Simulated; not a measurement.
# PtSe2 on HfS2: bands of a van der Waals stack, part 3 of 3

Wanted: the spectral function of PtSe2 on HfS2 in each sheet's zone.

DFT, PBEsol, plane-wave PAW, default files, scalar-relativistic (the session's first sound run).

So far, gap on the k-mesh (eV): step 2 (relaxing the atoms) 0.260.

### 3. Bands by sheet (continued)

From the valence-band maximum. The planar mean, electrostatic potential by z:

z (Å), planar mean, electrostatic potential (eV) and a bar from the least value:
```
      0.0        5.4 ##############################
      0.5        5.4 ##############################
      1.0        5.4 ##############################
      1.5        5.4 ##############################
      2.0        5.4 ##############################
      2.5        5.4 ##############################
      3.0        5.4 ##############################
      3.5        5.4 ##############################
      4.0        5.4 ##############################
      4.5        5.4 ##############################
      5.0        5.3 ##############################
      5.5        5.2 ##############################
      6.0        4.7 #############################
      6.5        2.0 ########################
      7.0       -4.1 ##############
      7.5       -6.6 ##########
      8.0       -7.6 #########
      8.5      -10.1 #####
      9.0       -9.7 #####
      9.5       -7.2 #########
     10.0       -6.3 ###########
     10.5       -3.1 ################
     11.0        2.8 ##########################
     11.5        3.7 ###########################
     12.0        0.0 #####################
     12.5       -2.8 ################
     13.0       -4.7 #############
     13.5      -10.1 #####
     14.0      -13.0 
     14.5      -10.0 #####
     15.0       -4.6 ##############
     15.5       -2.8 ################
     16.0       -0.1 #####################
     16.5        4.2 ############################
     17.0        5.2 #############################
     17.5        5.4 ##############################
     18.0        5.5 ##############################
     18.5        5.5 ##############################
     19.0        5.5 ##############################
     19.5        5.5 ##############################
     20.0        5.5 ##############################
     20.5        5.5 ##############################
     21.0        5.5 ##############################
     21.5        5.5 ##############################
     22.0        5.5 ##############################
```

Shapes are the site's partial DOS without matrix elements, which overweights lines from ligand s bands. Table of intensity by emission energy less the core level's binding energy, zero at the valence-band maximum; read off at these points; 7 of 12 lines; values in % of the unpolarised maximum:

```csv
emission energy less the core level's binding energy (eV),Se K-beta valence,"Se K-beta valence, E along x","Se K-beta valence, E along y","Se K-beta valence, E along z",Se L3-N1,Pt L-beta5,S K-beta
-16.00,2.63,2.49,2.49,2.90,7.80,7.60,0.332
-15.50,3.01,2.82,2.82,3.41,11.7,8.42,0.381
-15.00,3.51,3.23,3.23,4.08,19.0,9.36,0.457
-14.50,4.12,3.74,3.74,4.88,31.6,10.4,0.594
-14.00,4.77,4.30,4.30,5.70,49.7,11.5,0.857
-13.50,5.34,4.83,4.83,6.37,74.2,12.7,1.27
-13.00,5.73,5.22,5.22,6.73,97.7,13.9,1.66
-12.50,5.92,5.51,5.51,6.75,88.6,15.0,1.61
-12.00,6.08,5.82,5.82,6.61,53.0,16.1,1.22
-11.50,6.39,6.29,6.29,6.59,28.2,17.3,0.978
-11.00,6.95,7.01,7.01,6.85,16.3,18.8,0.953
-10.50,7.83,8.03,8.03,7.43,10.5,20.7,1.03
-10.00,9.07,9.43,9.43,8.36,7.34,23.1,1.17
-9.50,10.8,11.4,11.4,9.69,5.48,26.1,1.37
-9.00,13.2,14.0,14.0,11.6,4.30,30.0,1.66
-8.50,16.7,17.9,17.9,14.2,3.56,34.8,2.06
-8.00,21.8,23.6,23.6,18.1,3.11,40.7,2.67
-7.50,29.4,32.2,32.2,23.8,2.95,47.8,3.67
-7.00,40.5,44.6,44.6,32.4,3.19,56.1,5.54
-6.50,55.3,60.7,60.7,44.4,4.01,65.2,9.90
-6.00,71.2,77.4,77.4,59.0,5.25,74.6,20.9
-5.50,84.0,89.7,89.7,72.4,6.44,83.3,36.8
-5.00,89.8,94.2,94.2,81.1,7.26,90.7,53.0
-4.94,90.1,94.2,94.2,81.9,7.32,91.4,55.4
-4.50,90.0,92.4,92.4,85.0,7.59,96.1,72.2
-4.00,87.4,88.6,88.6,85.0,7.67,99.2,85.3
-3.50,84.2,84.9,84.9,83.0,6.82,99.9,99.2
-3.00,83.6,83.3,83.3,84.1,6.02,98.1,94.0
-2.50,87.2,84.7,84.7,92.1,6.04,93.7,89.3
-2.00,93.4,87.3,87.3,106,5.27,87.2,77.0
-1.50,98.9,89.0,89.0,119,4.02,79.3,52.6
-1.24,100.0,88.8,88.8,122,3.33,74.7,36.4
-1.00,99.2,87.3,87.3,123,2.74,70.5,24.5
-0.50,90.7,79.1,79.1,114,1.82,61.5,12.6
0.00,73.1,63.6,63.6,92.2,1.23,52.9,8.00
0.50,52.9,46.1,46.1,66.6,0.892,45.1,4.64
1.00,37.0,32.4,32.4,46.1,0.704,38.3,3.06
```

Shapes are the site's partial DOS without matrix elements, which overweights lines from ligand s bands. Emission peaks, by row:

```csv
line,energy (eV),height (%)
Se K-beta valence,-4.763,90.43
Se K-beta valence,-1.213,100
"Se K-beta valence, E along x",-4.963,94.26
"Se K-beta valence, E along x",-1.413,89.07
"Se K-beta valence, E along y",-4.963,94.26
"Se K-beta valence, E along y",-1.413,89.07
"Se K-beta valence, E along z",-4.263,85.44
"Se K-beta valence, E along z",-1.063,123.2
Se L3-N1,-12.86,100
Pt L-beta5,-3.613,100
S K-beta,-3.413,100
"S K-beta, E along x",-3.613,102.9
"S K-beta, E along y",-3.613,102.9
"S K-beta, E along z",-3.163,104
"S L2,3",-12.41,100
"S L2,3",-4.613,5.817
Hf L-beta5,-3.763,100
```

Table of broadened DOS, unweighted empty DOS by E, zero at the valence-band maximum; read off at these points:

```csv
E (eV),"broadened DOS, unweighted empty DOS (states/eV/cell)"
-0.94,7.7e-6
-0.74,1.8e-4
-0.64,7.2e-4
-0.44,0.00740
-0.34,0.0196
-0.14,0.0966
-0.04,0.182
0.06,0.310
0.16,0.482
0.36,0.922
0.56,1.39
0.66,1.61
0.86,2.09
0.96,2.36
1.16,2.89
1.36,3.35
1.46,3.55
1.66,3.90
1.86,4.31
1.96,4.55
2.16,4.92
2.26,4.97
2.46,4.86
2.66,4.58
2.76,4.28
2.96,3.11
3.16,1.59
3.26,0.979
3.46,0.365
3.56,0.338
3.76,0.684
```

The spectra weight each projected shell by its atomic cross section (Dirac–Hartree–Slater) and angular factor, for unpolarised light with the analyser at 45° from the beam. Broadening, on top of any smearing of the DOS itself: a Gaussian of 0.6 eV and a Lorentzian of 0.1 eV plus 0.03 times the binding energy (full widths), Fermi edge at 300 K. Each atom is damped by exp[−depth/(λ cos θ)], θ = 0° from the normal, λ from the universal curve. Curves are cut 10 eV under the photon energy, above any shell that the free atom's threshold puts out of reach, or at the lower edge of the window: 11.2 eV at 21.2 eV, 16.4 eV at 40.8 eV, 16.4 eV at 1253.6 eV, 16.4 eV at 1486.7 eV and 16.4 eV at 8047.8 eV. A star in tables and legends marks shells that hold the states left over by the projection (0.7 % of the filled ones), a stand-in for orbitals that the files don't project on. Dipole terms alone, which is rough above 3 keV; no background, satellites or final-state effects.

Share of each shell in the spectrum's area (%), by photon energy:

```
shell  21.2 eV  40.8 eV  1253.6 eV  1486.7 eV  8047.8 eV
Se 4s      0.0      0.8        2.7        3.1       15.1
Se 4p     24.7      3.9        4.3        4.8        8.9
Pt 5d     56.6     89.5       13.9       16.4       41.0
 S 3s      0.0      0.6        1.8        2.0        5.6
 S 3p      8.3      1.4        1.6        1.6        1.1
Hf 5d     10.3      2.8        1.5        1.8        4.1
Hf 4f      0.0      1.0       74.0       70.0       22.0
```

Regions along c: top from 11.4 to 22.1 Å, bottom from 0.5 to 11.4 Å.

States with weight above 0.08 nearest the zero at K of the zone, within the window kept, -5.9 to 2.8 eV (levels that the program groups as degenerate share a row):

```
E (eV)  weight, total  weight, top  weight, bottom
 -2.89           1.00         0.98            0.02
 -2.81           1.00         0.03            0.97
 -2.42           1.00         0.65            0.35
 -1.24           1.00         0.95            0.05
 -1.21           1.00         0.98            0.02
  1.51           1.00         0.01            0.99
  1.51           1.00         0.94            0.06
  1.63           1.00         0.83            0.17
  2.58           1.00         0.02            0.98
  2.67           1.00         0.14            0.86
```

States with weight above 0.08 nearest the zero at Γ of the zone, within the window kept, -5.9 to 2.8 eV (levels that the program groups as degenerate share a row):

| E (eV) | weight, total | weight, top | weight, bottom |
| --- | --- | --- | --- |
| -4.86 | 1.00 | 0.28 | 0.72 |
| -3.87 | 2.00 | 0.00 | 2.00 |
| -3.24 | 2.00 | 2.00 | 0.00 |
| -2.18 | 1.00 | 0.29 | 0.71 |
| -1.41 | 1.00 | 0.95 | 0.05 |
| -1.18 | 2.00 | 0.03 | 1.97 |
| -0.30 | 1.00 | 0.71 | 0.29 |
| -0.26 | 2.00 | 1.97 | 0.03 |
| 0.90 | 2.00 | 0.00 | 2.00 |
| 1.79 | 1.00 | 0.02 | 0.98 |

States with weight above 0.08 nearest the zero at M of the zone, within the window kept, -5.9 to 2.8 eV (levels that the program groups as degenerate share a row):

```
E (eV)  weight, total  weight, top  weight, bottom
 -2.72           1.00         0.61            0.39
 -2.65           1.00         1.00            0.00
 -2.51           1.00         0.67            0.33
 -2.36           1.00         0.34            0.66
 -2.21           1.00         0.91            0.09
 -2.06           1.00         0.66            0.34
 -1.43           1.00         0.71            0.29
  0.26           1.00         0.03            0.97
  2.22           1.00         0.91            0.09
  2.54           1.00         0.95            0.05
```

The largest force component on a free atom is 0.093 eV/Å. The relaxation held a dispersion term that this run leaves out, so the two needn't agree; the term doesn't enter the levels.

### 4. With spin–orbit coupling

This step: DFT, PBEsol, plane-wave PAW, default files, with spin-orbit coupling.

Spin–orbit coupling splits and shifts levels of heavy atoms, so the bands are solved again with spinors.

input.yaml reads:

```yaml
crystal:
  lattice:
    - [3.68183209, 0.0, 0.0]
    - [-1.840916045, 3.1885601224, 0.0]
    - [0.0, 0.0, 22.5398062442]
  atoms:
    - { symbol: Se, position: [0.3333333333, 0.6666666667, 0.6792265685] }
    - { symbol: Pt, position: [0.0, 0.0, 0.6212391302] }
    - { symbol: Se, position: [0.6666666667, 0.3333333333, 0.5641153951] }
    - { symbol: S, position: [0.3333333333, 0.6666666667, 0.4480628715] }
    - { symbol: Hf, position: [0.0, 0.0, 0.3855582938] }
    - { symbol: S, position: [0.6666666667, 0.3333333333, 0.323612894] }
kpoints:
  mp_grid: { grid: [12, 12, 1] }
  band_path:
    path:
      - [0.3333333333333, 0.3333333333333, 0.0]
      - [0.0, 0.0, 0.0]
      - [0.5, 0.0, 0.0]
      - [0.3333333333333, 0.3333333333333, 0.0]
    npoints: 20
scf:
  occupations: { method: fermi_dirac, width: 0.02 }
  n_extra_bands: 18
hamiltonian:
  xc: pbesol
  pseudopotentials: { kind: paw_fr }
output:
  forces: true
  write_potential: true
  volumetric_format: []
  fatbands: true
efield:
  axis: 3
  dipole_correction: true
magnetization:
  noncollinear: true
  spin_orbit: true
```

Run with:

```
> dft run input.yaml --threads 4 --pin off --max-ram 12288MiB --backend cpu --events-out ev --progress --plain --runs-dir out
```

Numbers of over 12 decimals in the logs are rounded to 6 here.

The program printed:

```text
[...]
non-collinear run that drives no moment, with spin-orbit: no starting moment large enough to seed its density (crystal.atoms[].spin), no starting occupations that ask for one, no magnetisation constraint and no magnetic field, so the semilocal B_xc is pinned to zero
Crystal: 6 atoms, lattice volume = 264.612 Å³
Basis set: ecut = 420 eV, 5163 PW (Γ), exchange–correlation on 50×50×320 points (8 copies of the dense FFT grid, shifted against one another)
Bands: 106, of which v1, the nominal top of the filled ones, is band 88 counted from 1 (87 counted from 0)
Symmetry: 6 space group operations + 6 with time reversal
[...]
k-points: 19 of 144 (time reversal used)
Projection manifold: j_resolved (fully-relativistic pseudo-atomic orbitals)
[...]
SCF iter   1: F=—  HF=-40660.071899 eV  |F-HF|=—  |Δ(HF+E_count)|=         —  Δρ=4.82e-2  dr2=8.26e0  dr2_m=0.00e0 (ungated)  ethr=3.10e-3  |M|=0.00e0 ∫|m|=0.00e0 μB  |m|>n=0.0e0 m-floor=0.0e0 τ_xc=0.0e0  β_m=1.00  p=-0.000 e·Å  D=-3.22e-6 V/Å  ΔV_dip=0.00 eV  dr2_dipole=2.08e-1  V_vac-E_F(+/−)=5.52/5.52 eV  ⟨swp⟩=7.1  Hψ=9372  notcnv=0  defer=93
[...]
spin=Noncollinear: LDOS preconditioning applied to the charge; magnetization (m_x, m_y, m_z) channels mix plain (no charge-response kernel on spin).
SCF iter   2: F=—  HF=-40659.229096 eV  |F-HF|=—  |Δ(HF+E_count)|=   8.43e-1  Δρ=3.17e-2  dr2=3.01e0  dr2_m=0.00e0 (ungated)  ethr=3.10e-3  |M|=0.00e0 ∫|m|=0.00e0 μB  |m|>n=0.0e0 m-floor=0.0e0 τ_xc=0.0e0  β_m=0.80  p=-0.046 e·Å  D=-3.18e-2 V/Å  ΔV_dip=0.72 eV  dr2_dipole=6.48e-2  V_vac-E_F(+/−)=5.47/4.76 eV  ⟨swp⟩=3.2  Hψ=4313  notcnv=0  defer=192
[...]
SCF iter  11: F=-40658.331370 eV  HF=-40658.331370 eV  |F-HF|=1.35e-7  |Δ(HF+E_count)|=   1.00e-6  Δρ=3.10e-6  dr2=2.65e-8  dr2_m=0.00e0 (ungated)  ethr=1.14e-10  |M|=0.00e0 ∫|m|=0.00e0 μB  |m|>n=0.0e0 m-floor=0.0e0 τ_xc=0.0e0  p=-0.007 e·Å  D=-4.67e-3 V/Å  ΔV_dip=0.11 eV  dr2_dipole=9.58e-9  V_vac-E_F(+/−)=5.28/5.18 eV  ⟨swp⟩=20.4  Hψ=18262  notcnv=0
SCF 1 converged in 11 iterations: F = -40658.331370 eV  dr2 = 2.65e-8
[...]
WARN: The input density's exchange-correlation potential varies sharply where the density is thin. Do not read a vacuum level from v_tot or v_xc, or from such a field of the output density. On a cell that repeats whose density bears no net charge and no dipole along the vacuum's axis use v_es (v_loc + v_h of the components); under efield.dipole_correction with no amplitude use v_es + v_field, which holds any external [...]
SCF converged after 11 iterations
Magnetization: |M| = 0.0000 μB,  M = (+0.0000, +0.0000, +0.0000) μB
Absolute magnetization: 0.0000 μB (∫|m|)
  site 0: m = (+0.0000, +0.0000, +0.0000) μB, |m| = 0.0000 μB  (R = 1.03 Å)
  site 1: m = (+0.0000, +0.0000, +0.0000) μB, |m| = 0.0000 μB  (R = 1.03 Å)
  site 2: m = (+0.0000, +0.0000, +0.0000) μB, |m| = 0.0000 μB  (R = 1.03 Å)
  site 3: m = (+0.0000, +0.0000, +0.0000) μB, |m| = 0.0000 μB  (R = 1.05 Å)
  site 4: m = (+0.0000, +0.0000, +0.0000) μB, |m| = 0.0000 μB  (R = 1.05 Å)
  site 5: m = (+0.0000, +0.0000, +0.0000) μB, |m| = 0.0000 μB  (R = 1.05 Å)
Free energy (F): -40658.331370 eV
[...]
Internal energy: -40658.331137 eV  (E = F + TS)
E sigma→0 (E₀):  -40658.331253 eV
Entropy (-TS):   -0.000233 eV (-0.039 meV/atom)
Fermi energy:    2.741852 eV
Dipole field:    D = -0.004786 V/Å  (p = -0.006999 e·Å, saw-weighted, corrected)
Work function:   Φ+ = 5.2860 eV   Φ− = 5.1781 eV
[...]
--- Forces (eV/Å), atoms counted from 1 ---
  atom   1  Se     0.00000000     0.00000000     0.08171960
  atom   2  Pt     0.00000000    -0.00000000     0.09505060
  atom   3  Se    -0.00000000    -0.00000000     0.01548283
  atom   4  S      0.00000000     0.00000000    -0.05386241
  atom   5  Hf    -0.00000000    -0.00000000    -0.08157720
  atom   6  S      0.00000000    -0.00000000    -0.05681624
  max |Σ_I F_I| component: 2.81e-6 eV/Å
--- Band table (eV; the first three rows and the last of 19) ---
  k-point 0: bands = [... 84 lower, 2.3499, 2.3499, 2.4793, 2.4793, 3.4347, 3.4347, 3.4708, 3.4708, ... 14 higher]
  k-point 1: bands = [... 84 lower, 2.1918, 2.3778, 2.5782, 2.6190, 3.4916, 3.5017, 3.6999, 3.7035, ... 14 higher]
  k-point 2: bands = [... 84 lower, 2.1671, 2.3173, 2.5305, 2.5622, 3.3816, 3.3946, 4.0422, 4.0425, ... 14 higher]
  k-point 18: bands = [... 84 lower, 1.2463, 1.2643, 1.4084, 1.4279, 4.0284, 4.0598, 4.0717, 4.0806, ... 14 higher]
```

Wall time 4.7 min (4 threads of Arm Neoverse V1, shared host); peak memory 2.8 GiB.

This step gave:

```
free energy                                                         : -40658.3314 eV
energy at zero smearing                                             : -40658.3313 eV
Fermi energy                                                        : 2.742 eV
gap on the k-mesh                                                   : 0.1502 eV
gap on the path                                                     : 0.1502 eV
least direct gap on the path                                        : 0.8144 eV
valence top on path                                                 : 0 eV
ionisation potential, upper face                                    : 5.358 eV
upper vacuum level less the lowest empty level (Kohn–Sham affinity) : 5.208 eV
ionisation potential, lower face                                    : 5.253 eV
```

Electronic bands along the path, in eV, zero at the valence-band maximum; v1 is the highest filled band, c1 the lowest empty one:

| point | v4 | v3 | v2 | v1 | c1 | c2 | c3 | c4 |
| --- | --- | --- | --- | --- | --- | --- | --- | --- |
| K | -1.42 | -1.40 | -1.26 | -1.24 | 1.36 | 1.39 | 1.40 | 1.41 |
| halfway | -1.06 | -1.02 | -0.35 | -0.27 | 1.11 | 1.14 | 1.37 | 1.41 |
| Γ | -0.32 | -0.32 | -0.19 | -0.19 | 0.77 | 0.77 | 0.80 | 0.80 |
| halfway | -0.77 | -0.73 | -0.37 | -0.36 | 0.49 | 0.49 | 1.20 | 1.21 |
| M | -2.10 | -2.10 | -1.52 | -1.52 | 0.15 | 0.15 | 2.10 | 2.10 |
| halfway | -1.64 | -1.59 | -1.28 | -1.21 | 0.87 | 0.88 | 1.69 | 1.72 |
| K | -1.42 | -1.40 | -1.26 | -1.24 | 1.36 | 1.39 | 1.40 | 1.41 |

Of the projections kept (upper, lower, not projected), the largest for each band there; the rest of the weight can lie on other orbitals:

```
point          v4          v3          v2          v1          c1          c2          c3          c4
    K  upper 0.97  upper 0.96  upper 0.97  upper 0.96  upper 0.62  lower 0.95  upper 0.93  lower 0.64
    Γ  upper 0.80  upper 0.80  upper 0.98  upper 0.98  lower 0.97  lower 0.97  lower 0.97  lower 0.97
    M  upper 0.96  upper 0.96  upper 0.72  upper 0.72  lower 0.95  lower 0.95  upper 0.92  upper 0.92
    K  upper 0.97  upper 0.96  upper 0.97  upper 0.96  upper 0.62  lower 0.95  upper 0.93  lower 0.64
```

The two runs compared:

```csv
quantity,this run,base run,difference
"ionisation potential, upper face (eV)",5.3584,5.4939,-0.136
upper vacuum level less the lowest empty level (Kohn–Sham affinity) (eV),5.2082,5.2338,-0.0256
gap on the k-mesh (eV),0.15018,0.26011,-0.110
```

One result that differs is the gap on the k-mesh, 0.150 eV against 0.260 eV.

### 5. Results

```json
{"least gap of the main run, on its meshes and path": "0.26 eV", "ionisation potential, upper and lower face": "5.49 and 5.37 eV", "strongest listed peak within 13 eV of the zero, at 1486.7 eV": "12.9 eV binding, mostly Hf 4f", "strongest listed peak within 13 eV of the zero, at 21.2 eV": "3.7 eV binding, mostly Pt 5d", "Pt 5d centre of the filled part": "-3.86 eV (8.7 states an atom)"}
```

PtSe2 on HfS2 has a gap of 0.26 eV without spin–orbit coupling and 0.15 eV with it. The valence top lies on both sheets and the conduction bottom on HfS2, so the sheets' states mix at an edge. At 21.2 eV the valence spectrum has its highest listed peaks within 10.8 eV at 1.6 eV (mixed, Pt 5d leading), 2.6 eV (Pt 5d), 3.7 eV (Pt 5d) and 5.3 eV (Pt 5d). At 1486.7 eV the valence spectrum has its highest listed peak within 13 eV at 12.9 eV (Hf 4f). The shell named is the one with most of the intensity, cross sections included, not always the one with most states there. In the main run, from 1486.7 eV towards hard X-rays the Se 4s share grows by 12 points, as its cross section falls more slowly with photon energy than those of the shells it gains on. With spin-orbit coupling on, the ionisation potential moves from 5.49 to 5.36 eV. Semilocal functionals put filled localised shells such as Hf 4f too near the top of the filled states. Semilocal Kohn–Sham gaps are too small. Each sheet is strained by 1.13 % to share the cell, which shifts its band edges from those of the free sheet.

[Logs are printed without paths, hosts, clocks, repeated set-up lines and the standing remarks that a program may print on its own settings, such as how far it seeks lower states.]

[Hosts, paths, dates, database ids (printed as entryN), source tags and the programs' standing remarks are cut or masked in the printed files.]

[Maps of the electrostatic potential energy from the program leave out the sawtooth potential of an applied field or a dipole correction, so their vacuum need not be flat; work functions include it.]
